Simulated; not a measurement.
# Tc of Au-Zn-Zn-Au stack of (100) layers from its phonons

Wanted: λ, ω_log and Tc of Au-Zn-Zn-Au stack of (100) layers. The cell shown first is a relaxed one, from steps not shown here.

Calculated with an electronic-structure code; DFT PBEsol, scalar-relativistic, plane waves, PAW; PAW set soft_1.

## 1. The cell after earlier relaxation steps

The cell holds 4 atoms: 2 Au and 2 Zn. Its edges and angles: a = 2.751 Å, b = 2.751 Å, c = 35.577 Å, α = 90.0°, β = 90.0°, γ = 90.0°. Vacuum lies along c.

## 2. Resistivity: q 3×3×1, k 9×9×1, scattering 12×12×1

The run that gives the couplings also evaluates McMillan's and Allen and Dynes's formulas and, where asked, the Eliashberg equations, over a range of μ*.

input.yaml

```yaml
crystal:
  lattice:
    - [2.7514275254, 0.0, 0.0]
    - [0.0, 2.7514275254, 0.0]
    - [0.0, 0.0, 35.5773943932]
  atoms:
    - { symbol: Au, position: [0.0, 0.0, 0.1578480142] }
    - { symbol: Zn, position: [0.5, 0.5, 0.2111757573] }
    - { symbol: Zn, position: [0.0, 0.0, 0.2635273594] }
    - { symbol: Au, position: [0.5, 0.5, 0.3168551025] }
  periodic: [true, true, false]
kpoints:
  mp_grid: { grid: [9, 9, 1] }
hamiltonian:
  xc: pbesol
  pseudopotentials: { kind: paw, paw: { folder: soft_1 }, xc_functional: pbe }
scf:
  occupations: { method: methfessel_paxton, width: 0.2 }
output:
  eigenvalues: true
phonons:
  method: dfpt
  qmesh: [3, 3, 1]
  temperatures: { t_max: 1000, t_step: 50 }
  qpath:
    path: [[0.0, 0.0, 0.0], [0.0, 0.5, 0.0], [0.5, 0.5, 0.0], [0.0, 0.0, 0.0]]
    npoints: 10
  electrical_resistivity:
    mesh: [12, 12, 1]
    temperatures: [20.0, 50.0, 77.0, 100.0, 150.0, 200.0, 300.0, 400.0, 600.0, 800.0]
  superconductivity: { mesh: [12, 12, 1] }
```

Run with:

```console
> dft run input.yaml --threads 4 --pin off --max-ram 12288MiB --backend cpu --events-out ev --progress --plain --runs-dir out
```

Numbers of over 12 decimals in the logs are rounded to 6 here.

What it wrote:

```text
Warning: crystal.symmetry: narrowed to the stabiliser of the run's FFT grids — unitary ops 16 → 8. A phonons.method: dfpt run fills in the rows of the dynamical matrix that it does not solve by its symmetry operations, which is exact only for operations that map its FFT grids onto themselves: filled in by any other, the frequencies could depend on the order in which like atoms are typed, or, by more than the grids' own error, on where the crystal sits among the grids' points. Excluded: 8 operations. The run can therefore solve more perturbations, solve them on more k-points, or both, and cost more. [rest of the remark cut]
Engine: dft, aarch64-unknown-linux-gnu
Pseudopotentials: kind: paw
Pseudopotential: Au, paw, valence charge 19, recommended cutoff 420 eV (normal), soft_1/Au.paw
Pseudopotential: Zn, paw, valence charge 12, recommended cutoff 420 eV (normal), soft_1/Zn.paw
Functional definition: PBEsol
  exchange = pbesol_x
  correlation = pbesol_c
Crystal: 4 atoms, lattice volume = 269.333 Å³
Basis set: ecut = 420 eV, 5363 PW (Γ), exchange–correlation on 40×40×480 points (8 copies of the dense FFT grid, shifted against one another)
Bands: 38, of which v1, the nominal top of the filled ones, is band 31 counted from 1 (30 counted from 0)
Symmetry: 16 space group operations
k-points: 15 of 81 (irreducible under 8 space group operations)
Non-local potential: Au, projectors of the file, l = 0: 3, l = 1: 2, l = 2: 2, l = 3: 1
Non-local potential: Zn, projectors of the file, l = 0: 2, l = 1: 2, l = 2: 3, l = 3: 1
PAW form: soft (Blöchl's): semilocal exchange-correlation on the pseudo side does not see the compensation charge
PAW frozen core: Au, regenerated for the run's functional, and the local potential with it (the file was generated under x = pbe(κ = 0.804, μ = 0.219515), c = pbe(β = 0.066725))
PAW frozen core: Zn, regenerated for the run's functional, and the local potential with it (the file was generated under x = pbe(κ = 0.804, μ = 0.219515), c = pbe(β = 0.066725))
PAW one-centre angular grid: Au, 590 points (default); XC on 64 Gauss nodes
PAW one-centre angular grid: Zn, 590 points (default); XC on 64 Gauss nodes
Initial density: superposition of atomic densities (neutral atoms: chi_scale 0, normalization atom)
Initial wavefunctions: pseudopotential atomic-orbital guess
Functional: x = pbesol(κ = 0.804, μ = 0.123457), c = pbesol(β = 0.046)
SCF iter   1: F=—  HF=-32580.065656 eV  |F-HF|=—  |Δ(HF+E_count)|=         —  Δρ=3.53e-2  dr2=3.39e0  ethr=3.10e-3  ⟨swp⟩=15.9  Hψ=4690  notcnv=0
preconditioner: auto → LDOS  [metal: Δε(μ)=0.094 eV  Ē_g=9.653 eV  σ=0.200 eV  W_gap=0.38  n_scr=24 (ndim 8)  ℏωp=15.3 eV  f_vac=0.734  D(μ)=1.28/eV (n_scr^D=10)  β→1.0]
SCF iter   2: F=—  HF=-32580.819819 eV  |F-HF|=—  |Δ(HF+E_count)|=   7.54e-1  S|Δr|=    0.00e0  Δρ=5.01e-2  dr2=4.82e0  ethr=3.10e-3  ⟨swp⟩=3.7  Hψ=1731  notcnv=0  defer=29
SCF iter   3: F=—  HF=-32579.102915 eV  |F-HF|=—  |Δ(HF+E_count)|=    1.72e0  S|Δr|=    0.00e0  Δρ=1.05e-2  dr2=2.49e-1  ethr=3.10e-3  ⟨swp⟩=3.2  Hψ=1469  notcnv=0  defer=27
SCF iter   4: F=—  HF=-32579.079529 eV  |F-HF|=—  |Δ(HF+E_count)|=   2.34e-2  S|Δr|=    0.00e0  Δρ=4.32e-3  dr2=3.28e-2  ethr=4.02e-4  ⟨swp⟩=2.6  Hψ=1291  notcnv=0  defer=26
SCF iter   5: F=—  HF=-32579.069043 eV  |F-HF|=—  |Δ(HF+E_count)|=   1.05e-2  S|Δr|=    0.00e0  Δρ=7.90e-4  dr2=6.32e-4  ethr=5.28e-5  ⟨swp⟩=3.7  Hψ=1381  notcnv=0  defer=26
SCF iter   6: F=—  HF=-32579.069338 eV  |F-HF|=—  |Δ(HF+E_count)|=   2.95e-4  S|Δr|=    0.00e0  Δρ=3.30e-4  dr2=1.54e-4  ethr=1.02e-6  ⟨swp⟩=3.5  Hψ=1424  notcnv=0  defer=26
SCF iter   7: F=—  HF=-32579.069337 eV  |F-HF|=—  |Δ(HF+E_count)|=   3.05e-7  S|Δr|=    0.00e0  Δρ=8.65e-5  dr2=1.27e-5  ethr=2.48e-7  ⟨swp⟩=3.3  Hψ=1305  notcnv=0  defer=26
SCF iter   8: F=—  HF=-32579.069339 eV  |F-HF|=—  |Δ(HF+E_count)|=   1.61e-6  S|Δr|=    0.00e0  Δρ=2.59e-5  dr2=3.89e-6  ethr=2.04e-8  ⟨swp⟩=3.3  Hψ=1221  notcnv=0  defer=26
SCF iter   9: F=—  HF=-32579.069263 eV  |F-HF|=—  |Δ(HF+E_count)|=   7.60e-5  S|Δr|=    0.00e0  Δρ=2.37e-5  dr2=6.80e-7  ethr=6.27e-9  ⟨swp⟩=3.0  Hψ=1216  notcnv=0  defer=26
SCF iter  10: F=—  HF=-32579.069263 eV  |F-HF|=—  |Δ(HF+E_count)|=   1.38e-7  S|Δr|=    0.00e0  Δρ=5.17e-6  dr2=3.22e-8  ethr=1.10e-9  ⟨swp⟩=3.1  Hψ=1180  notcnv=0  defer=26
[...]
SCF 1 converged in 13 iterations: F = -32579.069263 eV  dr2 = 8.09e-12
  greatest PAW one-centre occupation: 1.000 electrons in one spin orbital (limit 2), on the Au atom at site 3 (counted from 0), in its partial waves of l = 0
phonons: the bands overlap, so this run is a metal and interpolates without the dipole-dipole term. If the crystal is really an insulator or semiconductor, its LO-TO splitting is missing
NSCF: frozen V_eff on 15 k-points
NSCF: frozen V_eff on 25 k-points
DFPT response loops at q = (0, 0, 0) (fractional): preconditioner auto → none (partly filled bands, converged f_vac=0.733); β = 0.50; Broyden in place of MSR1
NSCF: frozen V_eff on 90 k-points
DFPT response loops at q = (0, 0.333333, 0) (fractional): mixed as the last ones told, above
NSCF: frozen V_eff on 162 k-points
DFPT response loops at q = (0.333333, 0.333333, 0) (fractional): mixed as the last ones told, above
k-points: 15 of 81
[...]
SCF iter   4: F=—  HF=-32579.079529 eV  |F-HF|=—  |Δ(HF+E_count)|=   2.34e-2  S|Δr|=    0.00e0  Δρ=4.32e-3  dr2=3.28e-2  ethr=4.02e-4  ⟨swp⟩=2.6  Hψ=1291  notcnv=0  defer=26
SCF iter   5: F=—  HF=-32579.069043 eV  |F-HF|=—  |Δ(HF+E_count)|=   1.05e-2  S|Δr|=    0.00e0  Δρ=7.90e-4  dr2=6.32e-4  ethr=5.28e-5  ⟨swp⟩=3.7  Hψ=1381  notcnv=0  defer=26
SCF iter   6: F=—  HF=-32579.069338 eV  |F-HF|=—  |Δ(HF+E_count)|=   2.95e-4  S|Δr|=    0.00e0  Δρ=3.30e-4  dr2=1.54e-4  ethr=1.02e-6  ⟨swp⟩=3.5  Hψ=1424  notcnv=0  defer=26
SCF iter   7: F=—  HF=-32579.069337 eV  |F-HF|=—  |Δ(HF+E_count)|=   3.05e-7  S|Δr|=    0.00e0  Δρ=8.65e-5  dr2=1.27e-5  ethr=2.48e-7  ⟨swp⟩=3.3  Hψ=1305  notcnv=0  defer=26
SCF iter   8: F=—  HF=-32579.069339 eV  |F-HF|=—  |Δ(HF+E_count)|=   1.61e-6  S|Δr|=    0.00e0  Δρ=2.59e-5  dr2=3.89e-6  ethr=2.04e-8  ⟨swp⟩=3.3  Hψ=1221  notcnv=0  defer=26
SCF iter   9: F=—  HF=-32579.069263 eV  |F-HF|=—  |Δ(HF+E_count)|=   7.60e-5  S|Δr|=    0.00e0  Δρ=2.37e-5  dr2=6.80e-7  ethr=6.27e-9  ⟨swp⟩=3.0  Hψ=1216  notcnv=0  defer=26
SCF iter  10: F=—  HF=-32579.069263 eV  |F-HF|=—  |Δ(HF+E_count)|=   1.38e-7  S|Δr|=    0.00e0  Δρ=5.17e-6  dr2=3.22e-8  ethr=1.10e-9  ⟨swp⟩=3.1  Hψ=1180  notcnv=0  defer=26
[...]
100.00      3.5423e0              no      3.5423e0      3.5423e0      0.0000e0        3.7823e0          4.4190e0
    150.00      5.8385e0              no      5.8385e0      5.8385e0      0.0000e0        6.1664e0          7.3287e0
    200.00      8.0530e0              no      8.0530e0      8.0530e0      0.0000e0        8.4823e0          1.0134e1
    300.00      1.2376e1              no      1.2376e1      1.2376e1      0.0000e0        1.3018e1          1.5603e1
    400.00      1.6637e1              no      1.6637e1      1.6637e1      0.0000e0        1.7496e1          2.0995e1
    600.00      2.5090e1              no      2.5090e1      2.5090e1      0.0000e0        2.6383e1          3.1699e1
    800.00      3.3519e1              no      3.3519e1      3.3519e1      0.0000e0        3.5266e1          4.2372e1
  sheet resistance at 20 K: 0.3862 Ω
  mean free path at 20 K (of a tensor half of its trace): 2163 nm by what each carries, 1877 by the Fermi surface alone
  Hall coefficient in a weak field at 20 K (along the normal): -1.233e-10 m³/C (how far it moves between the two finest meshes is not known); by each state's relaxation time: -9.042e-11 m³/C; by a constant relaxation time: -5.065e-11 m³/C
  sheet resistance at 50 K: 3.310 Ω
  mean free path at 50 K (of a tensor half of its trace): 238 nm by what each carries, 219 by the Fermi surface alone
  Hall coefficient in a weak field at 50 K (along the normal): 1.017e-11 m³/C (how far it moves between the two finest meshes is not known); by each state's relaxation time: 4.345e-11 m³/C; by a constant relaxation time: -4.856e-11 m³/C
  sheet resistance at 77 K: 6.880 Ω
  mean free path at 77 K (of a tensor half of its trace): 112 nm by what each carries, 105 by the Fermi surface alone
  Hall coefficient in a weak field at 77 K (along the normal): 2.930e-11 m³/C (how far it moves between the two finest meshes is not known); by each state's relaxation time: 6.382e-11 m³/C; by a constant relaxation time: -4.931e-11 m³/C
  sheet resistance at 100 K: 9.957 Ω
  mean free path at 100 K (of a tensor half of its trace): 76.5 nm by what each carries, 72.8 by the Fermi surface alone
  Hall coefficient in a weak field at 100 K (along the normal): 3.238e-11 m³/C (how far it moves between the two finest meshes is not known); by each state's relaxation time: 6.896e-11 m³/C; by a constant relaxation time: -4.995e-11 m³/C
  sheet resistance at 150 K: 16.41 Ω
  mean free path at 150 K (of a tensor half of its trace): 46.1 nm by what each carries, 44.2 by the Fermi surface alone
  Hall coefficient in a weak field at 150 K (along the normal): 3.305e-11 m³/C (how far it moves between the two finest meshes is not known); by each state's relaxation time: 7.210e-11 m³/C; by a constant relaxation time: -5.117e-11 m³/C
  sheet resistance at 200 K: 22.64 Ω
  mean free path at 200 K (of a tensor half of its trace): 33.4 nm by what each carries, 32.0 by the Fermi surface alone
  Hall coefficient in a weak field at 200 K (along the normal): 3.261e-11 m³/C (how far it moves between the two finest meshes is not known); by each state's relaxation time: 7.278e-11 m³/C; by a constant relaxation time: -5.214e-11 m³/C
  sheet resistance at 300 K: 34.78 Ω
  mean free path at 300 K (of a tensor half of its trace): 21.7 nm by what each carries, 20.8 by the Fermi surface alone
  Hall coefficient in a weak field at 300 K (along the normal): 3.177e-11 m³/C (how far it moves between the two finest meshes is not known); by each state's relaxation time: 7.295e-11 m³/C; by a constant relaxation time: -5.334e-11 m³/C
  sheet resistance at 400 K: 46.76 Ω
  mean free path at 400 K (of a tensor half of its trace): 16.2 nm by what each carries, 15.5 by the Fermi surface alone
  Hall coefficient in a weak field at 400 K (along the normal): 3.127e-11 m³/C (how far it moves between the two finest meshes is not known); by each state's relaxation time: 7.275e-11 m³/C; by a constant relaxation time: -5.398e-11 m³/C
  sheet resistance at 600 K: 70.52 Ω
  mean free path at 600 K (of a tensor half of its trace): 10.7 nm by what each carries, 10.3 by the Fermi surface alone
  Hall coefficient in a weak field at 600 K (along the normal): 3.068e-11 m³/C (how far it moves between the two finest meshes is not known); by each state's relaxation time: 7.149e-11 m³/C; by a constant relaxation time: -5.491e-11 m³/C
  sheet resistance at 800 K: 94.21 Ω
  mean free path at 800 K (of a tensor half of its trace): 8.06 nm by what each carries, 7.69 by the Fermi surface alone
  Hall coefficient in a weak field at 800 K (along the normal): 3.024e-11 m³/C (how far it moves between the two finest meshes is not known); by each state's relaxation time: 6.930e-11 m³/C; by a constant relaxation time: -5.594e-11 m³/C
  the resistivity times a path that all electrons share, by the Fermi surface of the deck's mesh alone (half of the trace): 2.579e-15 Ω·m²
  not converged in the mesh (λ; λ_tr; the resistivity at 20 K by 15.73 %; the resistivity at 50 K by 11.91 %; the resistivity at 77 K by 11.43 %; the resistivity at 100 K by 11.34 %; the resistivity at 150 K by 11.37 %; the resistivity at 200 K by 11.50 %; the resistivity at 300 K by 11.89 %; the resistivity at 400 K by 12.32 %; the resistivity at 600 K by 13.10 %; the resistivity at 800 K by 13.83 %): between neighb [...]
  vibrations of 9 cells: unjudged by the run; compare a larger repeat
  the changes of the potential over all sites missed a rigid shift's by 0.86 % (the site terms' by 0.02 %)
--- Superconductivity: potentials and phonons of a 3×3×1 supercell ---
           mesh         λ    ħω_log (meV)  μ* declared at (meV)
        12×12×1    0.3222           8.977               12.652
          6×6×1    0.2835           9.103               12.546
          3×3×1    0.1817          10.654               13.934
  λ by the species' shares of the modes' patterns: Au 0.1919, Zn 0.1303
  with the Fermi level up to 23.9 meV (the hardest mode) off, states and modes as they are: density of states 0.5585 to 0.5644 /eV of one spin and cell, λ 0.3222 to 0.3225
  transition temperature on the deck's mesh (K), isotropic and anisotropic, restricted to the Fermi surface (FSR) and over the full bandwidth (FBW), and the last with the density of states resolved in a narrower window:
        μ*   McMillan   Allen–Dynes      iso. FSR      iso. FBW    aniso. FSR    aniso. FBW  narrow window
      0.08      0.199         0.201         0.167         0.167         0.211         0.211          0.211
      0.10      0.097         0.098    none_found    none_found         0.110         0.110          0.110
      0.12      0.039         0.039    none_found    none_found    none_found    none_found     none_found
      0.13      0.022         0.022    none_found    none_found    none_found    none_found     none_found
      0.14      0.012         0.012    none_found    none_found    none_found    none_found     none_found
      0.16      0.002         0.002    none_found    none_found    none_found    none_found     none_found
      0.20      0.000         0.000    none_found    none_found    none_found    none_found     none_found
  none_found: no transition down to 0.1 K
  isotope coefficients −∂ln Tc/∂ln M under μ* = 0.13, the force constants as they are, of the isotropic transitions restricted to the Fermi surface and over the full bandwidth: Au - and -, Zn - and -
  gaps at the Fermi level over the full bandwidth under μ* = 0.1, 0.027 K: 0.008 to 0.026 meV
  not converged in the mesh (λ): between neighbouring meshes, the two finest first, λ moves by 12.02 % and 35.90 % and the anisotropic transition temperature over the full bandwidth at μ* = 0.13 by nothing (neither mesh has one) and nothing (neither mesh has one); converged means that the two finest part by at most 2.00 % and 5.00 %
  vibrations of 9 cells: unjudged by the run; compare a larger repeat
  the changes of the potential over all sites missed a rigid shift's by 0.86 % (the site terms' by 0.02 %)
[key lines of the parts left out:]
SCF converged after 13 iterations
Free energy (F): -32579.069263 eV
Fermi energy:    -4.953372 eV
```

Run time: 11 min. Hardware: 4 threads of Arm Neoverse V1, shared host; peak memory 3.7 GiB.

Reading the cycles: dr2 is the Hartree energy of the density residual (eV), the measure of convergence; HF is the Harris–Foulkes estimate of the energy, which meets the free energy F at convergence.

Numbers from this step:

| Item | Value |
| --- | --- |
| metallic on mesh | yes |
| gap on the k-mesh | 0 eV |
| zero point energy | 0.08089 eV/cell |
| share of imaginary modes in the plain interpolation between solved wavevectors | 0 |
| highest frequency, solved or plainly interpolated | 192.8 cm⁻¹ |
| cell height | 35.58 Å |
| sheet resistance 300K | 34.78 Ω/square, mean in the plane |
| resistivity at 300 K | 12.38 μΩ cm, mean of the axes, of the whole cell with its vacuum |
| coupling constant λ | 0.3222 |
| density of states at the Fermi level | 0.5612 states/eV a spin and cell |
| log mean phonon energy ħω_log | 8.977 meV |
| transport coupling constant λ_tr | 0.2615, 0.2615, 0 (xx, yy, zz) |
| Drude plasma energy | 4.873, 4.873, 0 eV (xx, yy, zz), of the whole cell with its vacuum |
| second-moment phonon energy ħω₂ | 12.65 meV |

An empty cell: under 1 mK by a formula, or no transition down to the floor of the Eliashberg search. Transition temperatures:

```tsv
μ*	McMillan Tc (K)	Allen–Dynes Tc (K)	isotropic Fermi-surface Tc (K)	isotropic full bandwidth Tc (K)	anisotropic Fermi-surface Tc (K)	anisotropic full bandwidth Tc (K)	anisotropic narrow window Tc (K)
0.08	0.199	0.201	0.167	0.167	0.211	0.211	0.211
0.1	0.0966	0.0978	-	-	0.11	0.11	0.11
0.12	0.0387	0.0391	-	-	-	-	-
0.13	0.0222	0.0224	-	-	-	-	-
0.14	0.0116	0.0118	-	-	-	-	-
0.16	0.00225	0.00227	-	-	-	-	-
0.2	-	-	-	-	-	-	-
```

(Part 1 of 2 ends here.)

[Logs are printed without paths, hosts, clocks, repeated set-up lines and the standing remarks that a program may print on its own settings, such as how far it seeks lower states.]

[Hosts, paths, dates, database ids (printed as entryN), source tags and the programs' standing remarks are cut or masked in the printed files.]
